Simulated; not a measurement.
# Scatterers in a linear Al chain, part 2 of 5

Aim: how strongly do single defects scatter electrons in this chain?

DFT PBE, plane waves, PAW; relaxation of a chain's period (the session's first sound run).

So far. Step 2 (Relaxation of atoms and period): The cell's length comes to 2.415 Å with no moment.

### Step 3. The perfect wire

This step: DFT PBE, plane waves, PAW; channels and complex bands of a perfect chain.

At the relaxed period the Bloch states of the perfect chain are found at each energy: those that move forward count the open channels, and those that decay describe how a disturbance dies away inside the wire itself. An energy step of 0.035 eV is under the 0.039 eV that the program asks for its thermal average at 300 K.

input.yaml

```yaml
crystal:
  lattice:
    - [7.5, 0.0, 0.0]
    - [0.0, 7.5, 0.0]
    - [0.0, 0.0, 2.4151928503]
  atoms:
    - { symbol: Al, position: [0.5, 0.5, 0.0] }
kpoints:
  mp_grid: { grid: [1, 1, 34] }
scf:
  occupations: { method: fermi_dirac, width: 0.05 }
hamiltonian:
  xc: pbe
output:
  transmission:
    e_range: [-2, 2]
    de: 0.035
    kmesh: [1, 1]
    reduced_basis: true
    leads: [[0, 0]]
```

Command:

```console
dft run input.yaml --threads 4 --pin off --max-ram 8192MiB --backend cpu --events-out ev --progress --plain --runs-dir out
```

Numbers of over 12 decimals in the logs are rounded to 6 here.

The program printed:

```text
[...]
Crystal: 1 atoms, lattice volume = 135.855 Å³
Basis set: ecut = 420 eV, 2633 PW (Γ)
Bands: 6, of which v1, the nominal top of the filled ones, is band 2 counted from 1 (1 counted from 0)
Symmetry: 16 space group operations
[...]
k-points: 18 of 34
[...]
SCF iter   1: F=—  HF=-535.565874 eV  |F-HF|=—  |Δ(HF+E_count)|=         —  Δρ=2.06e-3  dr2=6.69e-3  ethr=1.77e-3  ⟨swp⟩=7.1  Hψ=1223  notcnv=0
[...]
SCF iter   6: F=-535.567331 eV  HF=-535.567331 eV  |F-HF|=4.07e-10  |Δ(HF+E_count)|=   7.79e-9  Δρ=4.52e-7  dr2=5.73e-10  ethr=4.35e-10  ⟨swp⟩=2.4  Hψ=384  notcnv=0
SCF 1 converged in 6 iterations: F = -535.567331 eV  dr2 = 5.73e-10
[...]
transmission: 3 of 18 steps passed
transmission: 6 of 18 steps passed
[...]
transmission: 18 of 18 steps passed
SCF converged after 6 iterations
Free energy (F): -535.567331 eV
[...]
Internal energy: -535.556179 eV  (E = F + TS)
E sigma→0 (E₀):  -535.561755 eV
Entropy (-TS):   -0.011152 eV (-11.152 meV/atom)
Fermi energy:    -2.520594 eV
[...]
--- Band table (eV; the first three rows and the last of 18) ---
[...]
--- Transmission ---
  basis      : 497 plane waves across, 3 finite elements along
  points     : 1, standing for a mesh of 1 x 1
  filling    : by the input's occupations and mesh, since the crystals that have channels conduct as metals do. If one of these is a semiconductor, that mesh has misplaced its level
  energies   : 115 from -2.000000 to 1.990000 eV about the Fermi level, 0.035000 eV apart; the leads are filled to 0.000000 eV, and channels, transmission and decay are at -0.005000 eV
  crystal 0  : Al1, at the sites [0, 0], period 2.4152 Å: whole cells are its period
    offset         : up to 0.0000 Å between an atom of the period and one for which it stands
    filled         : 2.4 meV over the level at which it is neutral
    channels       : 2.000000e0 a spin
    conductance    : 2.7549e14 S/m² at 300 K; may be off by some 0.0 % by where its bands' edges are placed, 0.0 % from the distance to neutral
```

It took 4.9 s on 4 threads of Arm Neoverse V1, shared host; peak memory 0.36 GiB; 16 s of CPU time.

In the SCF lines HF is the Harris–Foulkes energy and dr2 the Hartree energy of the density residual, in eV; the loop may stop once dr2 is under the threshold and the program's other checks hold. Hψ counts applications of the Hamiltonian.

This step gave:

```yaml
channels_at_the_energy_nearest_the_fermi_level_one_spin: 2
conductance_of_the_lead_as_this_run_defines_it: 2.000 G₀
band_gap: 0 eV
```

The open channels of the lead, one spin by energy, zero at the Fermi level:

```
energy (eV)  open channels of the lead, one spin
      -2.00                                    1
      -1.90                                    1
      -1.79                                    1
      -1.69                                    1
      -1.58                                    1
      -1.48                                    1
      -1.37                                    1
      -1.23                                    0
      -1.12                                    0
      -1.02                                    0
      -0.92                                    0
      -0.81                                    0
      -0.70                                    0
      -0.60                                    0
      -0.49                                    0
      -0.39                                    0
      -0.28                                    2
      -0.18                                    2
      -0.07                                    2
      -0.01                                    2
       0.07                                    2
       0.17                                    2
       0.28                                    2
       0.38                                    2
       0.48                                    2
       0.59                                    2
       0.69                                    2
       0.80                                    3
       0.91                                    3
       1.01                                    3
       1.11                                    3
       1.22                                    3
       1.36                                    3
       1.47                                    3
       1.57                                    3
       1.68                                    3
       1.78                                    3
       1.89                                    3
       1.99                                    3
```

The slowest values at each energy, most degenerate partners merged, listed up to 1.5 1/Å. Im kz of the slowest decaying states against energy, zero at the Fermi level:

```
energy (eV)  decay 1 (Å⁻¹)  decay 2 (Å⁻¹)  decay 3 (Å⁻¹)  decay 4 (Å⁻¹)
     -2.000          0.676           1.12           1.25           1.37
     -1.790          0.630           1.10           1.23           1.35
     -1.615          0.590           1.08           1.21           1.34
     -1.405          0.537           1.05           1.19           1.32
     -1.195         0.0504          0.479           1.02           1.17
     -0.985         0.0845          0.413          0.996           1.14
     -0.810         0.0999          0.348          0.973           1.12
     -0.600          0.111          0.249          0.944           1.10
     -0.390         0.0551          0.116          0.915           1.07
     -0.215          0.116          0.889           1.05           1.19
     -0.005          0.112          0.858           1.02           1.17
      0.205          0.103          0.825          0.996           1.14
      0.415         0.0867          0.791          0.968           1.12
      0.590         0.0653          0.761          0.944           1.10
      0.800          0.724          0.914           1.07           1.19
      1.010          0.684          0.884           1.05           1.17
      1.185          0.650          0.857           1.03           1.15
      1.395          0.605          0.824          0.998           1.12
      1.605          0.557          0.790          0.970           1.10
      1.815          0.505          0.754          0.941           1.07
```

By hand: the program gives 2.7549 × 10^14 S/m² over the cell's cross-section of 56.25 Å² = 5.625 × 10^-19 m², so one cell conducts 1.550 × 10^-4 S. Divided by G0 = 2e²/h = 7.748 × 10^-5 S this is 2.00 G0, a resistance of 6.45 kΩ.

At the computed energy nearest the Fermi level there are 2 channels a spin, and the thermal average gives 2.00 G₀.

### Step 4. Relaxing the junction

This step: DFT PBE, plane waves, PAW; relaxation of a junction in a chain, ends held.

System of this step: linear Al chain, OH placed at the side, top site. The cell holds 16 atoms: 14 Al, 1 O and 1 H. Cell: a = 7.500 Å, b = 7.500 Å, c = 33.813 Å, α = 90.0°, β = 90.0°, γ = 90.0°. Regions: held atoms, 7 atoms (7 Al); free atoms, 9 atoms (7 Al, 1 O and 1 H). Vacuum lies along a and b. The structure's axis is c.

9 atoms at the defect are free to relax, while 7 stay where the perfect chain has them, so that the ends still repeat as a lead.

input.yaml

```yaml
crystal:
  lattice:
    - [7.5, 0.0, 0.0]
    - [0.0, 7.5, 0.0]
    - [0.0, 0.0, 33.8126999044]
  atoms:
    - { symbol: Al, position: [0.5, 0.5, 0.0] }
    - { symbol: Al, position: [0.5, 0.5, 0.071428571] }
    - { symbol: Al, position: [0.5, 0.5, 0.142857143] }
    - { symbol: Al, position: [0.5, 0.5, 0.214285714] }
    - { symbol: Al, position: [0.5, 0.5, 0.285714286] }
    - { symbol: Al, position: [0.5, 0.5, 0.357142857] }
    - { symbol: Al, position: [0.5, 0.5, 0.428571429] }
    - { symbol: Al, position: [0.5, 0.5, 0.5] }
    - { symbol: Al, position: [0.5, 0.5, 0.571428571] }
    - { symbol: Al, position: [0.5, 0.5, 0.642857143] }
    - { symbol: Al, position: [0.5, 0.5, 0.714285714] }
    - { symbol: Al, position: [0.5, 0.5, 0.785714286] }
    - { symbol: Al, position: [0.5, 0.5, 0.857142857] }
    - { symbol: Al, position: [0.5, 0.5, 0.928571429] }
    - { symbol: O, position: [0.5, 0.741853333, 0.5], spin: 0.3 }
    - { symbol: H, position: [0.5, 0.871186667, 0.514787343] }
magnetization:
  spin_polarized: true
kpoints:
  mp_grid: { grid: [1, 1, 2] }
scf:
  occupations: { method: fermi_dirac, width: 0.05 }
hamiltonian:
  xc: pbe
relax:
  constraints: [{ sites: [0, 1, 2, 3, 11, 12, 13] }]
  f_tol: 0.03
  max_steps: 40
```

The program printed:

```text
[...]
Crystal: 16 atoms, lattice volume = 1901.964 Å³
Basis set: ecut = 420 eV, 37217 PW (Γ), exchange–correlation on 108×108×480 points (8 copies of the dense FFT grid, shifted against one another)
Bands: 41, of which v1, the nominal top of the filled ones, is band 25 counted from 1 (24 counted from 0)
Symmetry: 2 space group operations
[...]
k-points: 2
[...]
Starting moments: Σ|m| = 0.3 μB on 1 of 16 sites
[...]
SCF iter   1: F=—  HF=-8086.274592 eV  |F-HF|=—  |Δ(HF+E_count)|=         —  Δρ=1.35e-2 (↑1.08e-2 ↓1.35e-2)  dr2=1.55e1  dr2_m=6.26e-2  M=0.017 μB ∫|m|=0.073 μB  β_m=0.30  ethr=3.10e-3  ⟨swp⟩=10.8  Hψ=931  notcnv=0
[...]
SCF iter  45: F=-8082.028265 eV  HF=-8082.028267 eV  |F-HF|=1.27e-6  |Δ(HF+E_count)|=   1.45e-5  Δρ=3.35e-6 (↑3.35e-6 ↓3.03e-6)  dr2=2.28e-6  dr2_m=1.37e-7  M=-0.004 μB ∫|m|=6.747 μB  ethr=5.69e-9  ⟨swp⟩=5.0  Hψ=499  notcnv=0
at 10 of the mixer's solves, the last at iteration 26, it left a direction of its history that read negative out of its fit and stepped the other way along it
WARN: the net moment that the starting moments add up to was not kept: the SCF closed with a net magnetisation of 3.5e-3 μB in size, at most 0.1 of the 0.3 μB that the starting moments add up to as vectors. Its absolute magnetisation is 6.8e0 μB, where they sum to 0.3 μB in size (1 site): that figure counts also what cancels out within the cell. The system's net moment may be that small; this SCF shows only that its start led to no larger one. To try another start: change the starting moments (crystal.atoms[].spin, magnetization.per_species, magnetization.initial_magnetization, or on a non-collinear deck that types none of these the spinor_matrix: [rest of the remark cut]
SCF 1 converged in 45 iterations: F = -8082.028265 eV  dr2 = 2.28e-6
[...]
relax step   1: F+E_penalty+E_count = -8082.02826527 eV  Δ(F+E_penalty+E_count) = +0.000e0 eV  max|allowed force component| = 3.922e0 eV/Å  Δτ_max = 0.0000 Å  (45 SCF iters, dr2 threshold 2.25e-5 eV, accepted)
[...]
Starting moments: Σ|m| = 0.3 μB on 1 of 16 sites; this step starts from the density that it was given
[...]
SCF iter   1: F=—  HF=-8082.679652 eV  |F-HF|=—  |Δ(HF+E_count)|=         —  Δρ=3.15e-3 (↑2.76e-3 ↓3.15e-3)  dr2=5.48e-1  dr2_m=1.11e-2  M=-0.007 μB ∫|m|=6.786 μB  β_m=0.30  ethr=1.12e-3  ⟨swp⟩=1.0  Hψ=886  notcnv=0  defer=6
[...]
spin=Collinear: Resta preconditioning applied to the charge; magnetization (m = ρ↑ − ρ↓) channel mixes plain (no charge-response kernel on spin).
SCF iter   2: F=—  HF=-8082.599299 eV  |F-HF|=—  |Δ(HF+E_count)|=   8.04e-2  Δρ=1.75e-3 (↑1.63e-3 ↓1.75e-3)  dr2=2.60e-1  dr2_m=6.56e-3  M=-0.077 μB ∫|m|=6.846 μB  β_m=0.35  ethr=1.12e-3  ⟨swp⟩=2.2  Hψ=211  notcnv=0  defer=6
[...]
SCF iter  10: F=-8082.590564 eV  HF=-8082.590566 eV  |F-HF|=1.47e-6  |Δ(HF+E_count)|=   1.47e-5  Δρ=6.38e-6 (↑6.05e-6 ↓6.38e-6)  dr2=4.62e-6  dr2_m=5.60e-7  M=-0.011 μB ∫|m|=6.894 μB  ethr=2.15e-8  ⟨swp⟩=2.0  Hψ=453  notcnv=0
the net moment that the starting moments add up to was not kept: the SCF closed with a net magnetisation of 1.1e-2 μB in size, at most 0.1 of the 0.3 μB that the starting moments add up to as vectors. Its absolute magnetisation is 6.9e0 μB, where they sum to 0.3 μB in size (1 site): that figure counts also what cancels out within the cell.
SCF 2 converged in 10 iterations: F = -8082.590564 eV  dr2 = 4.62e-6
[...]
relax step   2: F+E_penalty+E_count = -8082.59056409 eV  Δ(F+E_penalty+E_count) = -5.623e-1 eV  max|allowed force component| = 1.640e0 eV/Å  Δτ_max = 0.1948 Å  (10 SCF iters, dr2 threshold 1.00e-4 eV, accepted)
[...]
SCF iter  22: F=-8082.820160 eV  HF=-8082.820172 eV  |F-HF|=1.21e-5  |Δ(HF+E_count)|=   2.68e-7  Δρ=7.61e-6 (↑6.81e-6 ↓7.61e-6)  dr2=1.65e-5  dr2_m=7.40e-7  M=-0.002 μB ∫|m|=7.011 μB  ethr=1.19e-8  ⟨swp⟩=1.8  Hψ=350  notcnv=0
[...]
SCF 3 converged in 22 iterations: F = -8082.820160 eV  dr2 = 1.65e-5
[...]
relax step   3: F+E_penalty+E_count = -8082.82016036 eV  Δ(F+E_penalty+E_count) = -2.296e-1 eV  max|allowed force component| = 9.929e-1 eV/Å  Δτ_max = 0.1942 Å  (22 SCF iters, dr2 threshold 1.00e-4 eV, accepted)
[... from here on, the SCF cycles and remarks between the steps are left out ...]
relax step   4: F+E_penalty+E_count = -8082.91707853 eV  Δ(F+E_penalty+E_count) = -9.692e-2 eV  max|allowed force component| = 3.491e-1 eV/Å  Δτ_max = 0.1940 Å  (18 SCF iters, dr2 threshold 1.00e-4 eV, accepted)
relax step   5: F+E_penalty+E_count = -8082.98153428 eV  Δ(F+E_penalty+E_count) = -6.446e-2 eV  max|allowed force component| = 3.693e-1 eV/Å  Δτ_max = 0.2000 Å  (21 SCF iters, dr2 threshold 1.51e-5 eV, accepted)
relax step   6: F+E_penalty+E_count = -8083.10442967 eV  Δ(F+E_penalty+E_count) = -1.229e-1 eV  max|allowed force component| = 3.894e-1 eV/Å  Δτ_max = 0.1951 Å  (32 SCF iters, dr2 threshold 1.69e-5 eV, accepted)
relax step   7: F+E_penalty+E_count = -8083.19186360 eV  Δ(F+E_penalty+E_count) = -8.743e-2 eV  max|allowed force component| = 3.120e-1 eV/Å  Δτ_max = 0.1950 Å  (25 SCF iters, dr2 threshold 1.00e-4 eV, accepted)
relax step   8: F+E_penalty+E_count = -8083.23562993 eV  Δ(F+E_penalty+E_count) = -4.377e-2 eV  max|allowed force component| = 2.098e-1 eV/Å  Δτ_max = 0.1929 Å  (18 SCF iters, dr2 threshold 6.25e-5 eV, accepted)
relax step   9: F+E_penalty+E_count = -8083.24015780 eV  Δ(F+E_penalty+E_count) = -4.528e-3 eV  max|allowed force component| = 3.068e-1 eV/Å  Δτ_max = 0.1761 Å  (26 SCF iters, dr2 threshold 1.99e-5 eV, accepted)
relax step  10: F+E_penalty+E_count = -8083.25060991 eV  Δ(F+E_penalty+E_count) = -1.045e-2 eV  max|allowed force component| = 1.662e-1 eV/Å  Δτ_max = 0.1171 Å  (26 SCF iters, dr2 threshold 4.26e-5 eV, accepted)
relax step  11: F+E_penalty+E_count = -8083.25219095 eV  Δ(F+E_penalty+E_count) = -1.581e-3 eV  max|allowed force component| = 1.440e-1 eV/Å  Δτ_max = 0.1091 Å  (18 SCF iters, dr2 threshold 8.10e-6 eV, accepted)
relax step  12: F+E_penalty+E_count = -8083.25323138 eV  Δ(F+E_penalty+E_count) = -1.040e-3 eV  max|allowed force component| = 5.110e-2 eV/Å  Δτ_max = 0.1053 Å  (25 SCF iters, dr2 threshold 6.09e-6 eV, accepted)
SCF iter   1: F=—  HF=-8083.255762 eV  |F-HF|=—  |Δ(HF+E_count)|=         —  Δρ=4.18e-4 (↑3.96e-4 ↓4.18e-4)  dr2=1.36e-2  dr2_m=1.96e-4  M=-0.975 μB ∫|m|=6.896 μB  β_m=0.30  ethr=1.93e-4  ⟨swp⟩=3.0  Hψ=416  notcnv=0  defer=6
[...]
SCF iter  30: F=-8083.254950 eV  HF=-8083.254950 eV  |F-HF|=2.17e-10  |Δ(HF+E_count)|=   1.30e-8  Δρ=2.51e-7 (↑2.51e-7 ↓2.08e-7)  dr2=5.11e-9  dr2_m=7.31e-10  M=-0.975 μB ∫|m|=6.982 μB  ethr=6.45e-12  ⟨swp⟩=1.5  Hψ=521  notcnv=0
SCF 13 converged in 30 iterations: F = -8083.254950 eV  dr2 = 5.11e-9
relax step  13: F+E_penalty+E_count = -8083.25494980 eV  Δ(F+E_penalty+E_count) = -1.718e-3 eV  max|allowed force component| = 1.549e-2 eV/Å  Δτ_max = 0.0442 Å  (30 SCF iters, accepted)
NSCF: frozen V_eff on 2 k-points
the band table was solved once a step of the walk had ended and its energy, with any forces and stress, was formed, with the checks that follow a solve (1061 applications of the Hamiltonian). They found nothing against the state; the energy, forces and stress were not computed again (output.eigenvalues in the input reference)
SCF converged after 30 iterations
Magnetization: -0.9751 μB (24.0124 up, 24.9876 down)
Absolute magnetization: 7.0035 μB (∫|ρ↑−ρ↓|, with the PAW one-centre terms)
[...]
Per-site moments (μB) at R_I (Å): [(0.091761, 0.996267), (-0.109509, 0.996267), (-0.094466, 0.996267), (0.101940, 0.996267), (0.107487, 1.023785), (-0.130928, 1.031422), (-0.159350, 1.031422), (-0.00293463, 0.717115), (0.089535, 1.039559), (0.083340, 1.039559), (-0.033843, 1.043589), (-0.144888, 0.996267), (-0.091275, 0.996267), (0.112987, 0.996267), (-0.000858177, 0.398978), (-0.000665216, 0.398978)]
Free energy (F): -8083.254950 eV
[...]
Internal energy: -8083.233584 eV  (E = F + TS)
E sigma→0 (E₀):  -8083.244267 eV
Entropy (-TS):   -0.021366 eV (-1.335 meV/atom)
Fermi energy:    -2.343596 eV
[...]
--- Forces (eV/Å), atoms counted from 1 ---
  atom   1  Al     0.00000000    -0.04122305    -0.28438666
  atom   2  Al     0.00000000     0.09400843     0.25516457
  atom   3  Al     0.00000000    -0.14200058    -0.41408935
  atom   4  Al     0.00000000     0.08225966     0.60310578
  atom   5  Al     0.00000000     0.00071077     0.00505893
  atom   6  Al     0.00000000    -0.00174178    -0.00814683
  atom   7  Al     0.00000000    -0.00136756    -0.00008118
  atom   8  Al     0.00000000     0.00095558     0.00001440
  atom   9  Al     0.00000000    -0.00538032     0.00979359
  atom  10  Al     0.00000000     0.00012670    -0.00405888
  atom  11  Al     0.00000000    -0.00087128    -0.00177563
  atom  12  Al     0.00000000     0.02786454    -0.36653441
  atom  13  Al     0.00000000    -0.05298646    -0.07180399
  atom  14  Al     0.00000000     0.03090810     0.28161507
  atom  15  O      0.00000000     0.00125083    -0.01548769
  atom  16  H      0.00000000     0.00781746     0.01156607
  max |Σ_I F_I| component: 3.31e-4 eV/Å
--- Band table (eV) ---
  k-point 0 ↑: bands = [... 21 lower, -2.6845, -2.6475, -2.6099, -2.1010, -2.0610, -2.0159, -1.9638, -1.6667, ... 12 higher]
  k-point 1 ↑: bands = [... 21 lower, -2.6695, -2.6598, -2.5970, -2.1520, -2.1090, -1.9369, -1.8211, -1.7498, ... 12 higher]
  k-point 0 ↓: bands = [... 21 lower, -2.7361, -2.6916, -2.6277, -2.5179, -2.0962, -2.0919, -1.9769, -1.8294, ... 12 higher]
  k-point 1 ↓: bands = [... 21 lower, -2.7018, -2.6996, -2.6191, -2.5468, -2.1346, -2.0548, -1.8920, -1.8405, ... 12 higher]
--- Relaxed structure (13 steps of the walk, 13 accepted, 0 SCFs on fresh bases) ---
  F+E_penalty+E_count = -8083.25494980 eV   max|allowed force component| = 1.549e-2 eV/Å
  atoms:
    - { symbol: Al, position: [0.5, 0.5, 0.0] }
    - { symbol: Al, position: [0.5, 0.5, 0.071428571] }
    - { symbol: Al, position: [0.5, 0.5, 0.142857143] }
    - { symbol: Al, position: [0.5, 0.5, 0.214285714] }
    - { symbol: Al, position: [0.5, 0.404912, 0.284592] }
    - { symbol: Al, position: [0.5, 0.527768, 0.354023] }
    - { symbol: Al, position: [0.5, 0.475507, 0.427058] }
    - { symbol: Al, position: [0.5, 0.584689, 0.501400] }
    - { symbol: Al, position: [0.5, 0.450765, 0.574675] }
    - { symbol: Al, position: [0.5, 0.574971, 0.643929] }
    - { symbol: Al, position: [0.5, 0.432866, 0.711787] }
    - { symbol: Al, position: [0.5, 0.5, 0.785714286] }
    - { symbol: Al, position: [0.5, 0.5, 0.857143] }
    - { symbol: Al, position: [0.5, 0.5, 0.928571] }
    - { symbol: O, position: [0.5, 0.816480, 0.501116] }
    - { symbol: H, position: [0.5, 0.881225, 0.525855] }
```

Wall time 4.7 min (4 threads); peak memory 2.3 GiB; 18 min of CPU time.

[end of part 2 of 5]

[Logs are printed without paths, hosts, clocks, repeated set-up lines and the standing remarks that a program may print on its own settings, such as how far it seeks lower states.]

[Hosts, paths, dates, database ids (printed as entryN), source tags and the programs' standing remarks are cut or masked in the printed files.]
